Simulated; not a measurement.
Entries from a set of simulations; values are calculated unless marked as measured.

```json
{"subject": "CrCl3 monolayer in a perpendicular field", "lattice_ang": [[5.9661, 0.0, 0.0], [-2.9831, 5.1668, 0.0], [0.0, 0.0, 20.6743]], "atoms": [["Cl", 0.6453, 0.0, 0.4353], ["Cl", 1.0, 0.6453, 0.4353], ["Cl", 0.3547, 0.3547, 0.4353], ["Cr", 0.3333, 0.6667, 0.5], ["Cr", 0.6667, 0.3333, 0.5], ["Cl", 0.3547, 0.0, 0.5647], ["Cl", 0.0, 0.3547, 0.5647], ["Cl", 0.6453, 0.6453, 0.5647]], "method": "plane-wave DFT, PBE-D3(BJ), built-in PAW (and 1 further level or step)", "program": "unnamed code", "settings_of_one_run": "cutoff 420 eV, 12×12×1 k-mesh, smearing width 0.02585 eV, collinear spin, 1 layers, stack CrCl3 monolayer, starting moments -0.01 -0.01 -0.01 2.65 2.65 -0.01 -0.01 -0.01 μB", "cost": "4 runs, 3.8 min in all on 4 threads of Intel Xeon Platinum 8375C at 2.90GHz (Ice Lake), shared host (the runs of this entry)", "notes": "The run is spin-polarised, with a total moment of 6.00 μB a cell (absolute 6.54). The program’s warnings: xc potential rough in thin density. Semilocal functionals give gaps that are too small, and excitons are not included.", "results": {"gap_without_field": "1.85 eV", "ionisation_energy_upper_face": "6.64 eV", "electron_affinity_upper_face": "4.80 eV", "equivalent_conductor_thickness_atoms_held": "4.08 Å"}}
```

```json
{"subject": "ScI3 monolayer in a perpendicular field", "lattice_ang": [[7.1458, 0.0, -0.0], [-3.5729, 6.1885, -0.0], [0.0, 0.0, 21.3548]], "atoms": [["I", 0.6549, 1.0, 0.4215], ["I", 0.0, 0.6549, 0.4215], ["I", 0.3451, 0.3451, 0.4215], ["Sc", 0.3333, 0.6667, 0.5], ["Sc", 0.6667, 0.3333, 0.5], ["I", 0.3451, 1.0, 0.5785], ["I", 0.0, 0.3451, 0.5785], ["I", 0.6549, 0.6549, 0.5785]], "method": "plane-wave DFT, PBE-D3(BJ), built-in PAW (and 1 further level or step)", "program": "unnamed code", "settings_of_one_run": "cutoff 420 eV, 6×6×1 k-mesh, smearing width 0.02585 eV, 1 layers, stack ScI3 monolayer", "cost": "4 runs, 3.4 min in all on 4 threads of Intel Xeon Platinum 8375C at 2.90GHz (Ice Lake), shared host (the runs of this entry)", "notes": "The program’s warnings: xc potential rough in thin density. Semilocal functionals give gaps that are too small, and excitons are not included. Spin-orbit coupling is left out, which matters for the bands of elements this heavy.", "results": {"gap_without_field": "2.04 eV", "ionisation_energy_upper_face": "6.13 eV", "electron_affinity_upper_face": "4.08 eV", "equivalent_conductor_thickness_atoms_held": "5.37 Å"}}
```

```json
{"subject": "1T-SrI2 monolayer in a perpendicular field", "lattice_ang": [[4.7193, 0.0, 0.0], [-2.3597, 4.0871, 0.0], [0.0, 0.0, 21.6569]], "atoms": [["I", 0.6667, 0.3333, 0.4156], ["Sr", 1.0, 0.0, 0.5], ["I", 0.3333, 0.6667, 0.5844]], "method": "plane-wave DFT, PBE-D3(BJ), built-in PAW (and 3 further levels or steps)", "program": "unnamed code", "settings_of_one_run": "cutoff 420 eV, 12×12×1 k-mesh, smearing width 0.02585 eV, 1 layers, stack 1T-SrI2 monolayer", "cost": "12 runs, 3.5 min in all on 4 threads of Intel Xeon Platinum 8375C at 2.90GHz (Ice Lake), shared host (the runs of this entry)", "notes": "The program’s warnings: xc potential rough in thin density. Semilocal functionals give gaps that are too small, and excitons are not included. The field series itself is without spin-orbit coupling.", "results": {"gap_without_field": "4.21 eV", "ionisation_energy_upper_face": "6.85 eV", "electron_affinity_upper_face": "2.64 eV", "equivalent_conductor_thickness_atoms_held": "5.06 Å", "equivalent_conductor_thickness_atoms_relaxed": "5.47 Å"}}
```

[Logs are printed without paths, hosts, clocks, repeated set-up lines and the standing remarks that a program may print on its own settings, such as how far it seeks lower states.]

[Hosts, paths, dates, database ids (printed as entryN), source tags and the programs' standing remarks are cut or masked in the printed files.]

[Maps of the electrostatic potential energy from the program leave out the sawtooth potential of an applied field or a dipole correction, so their vacuum need not be flat; planar profiles and work functions include it.]
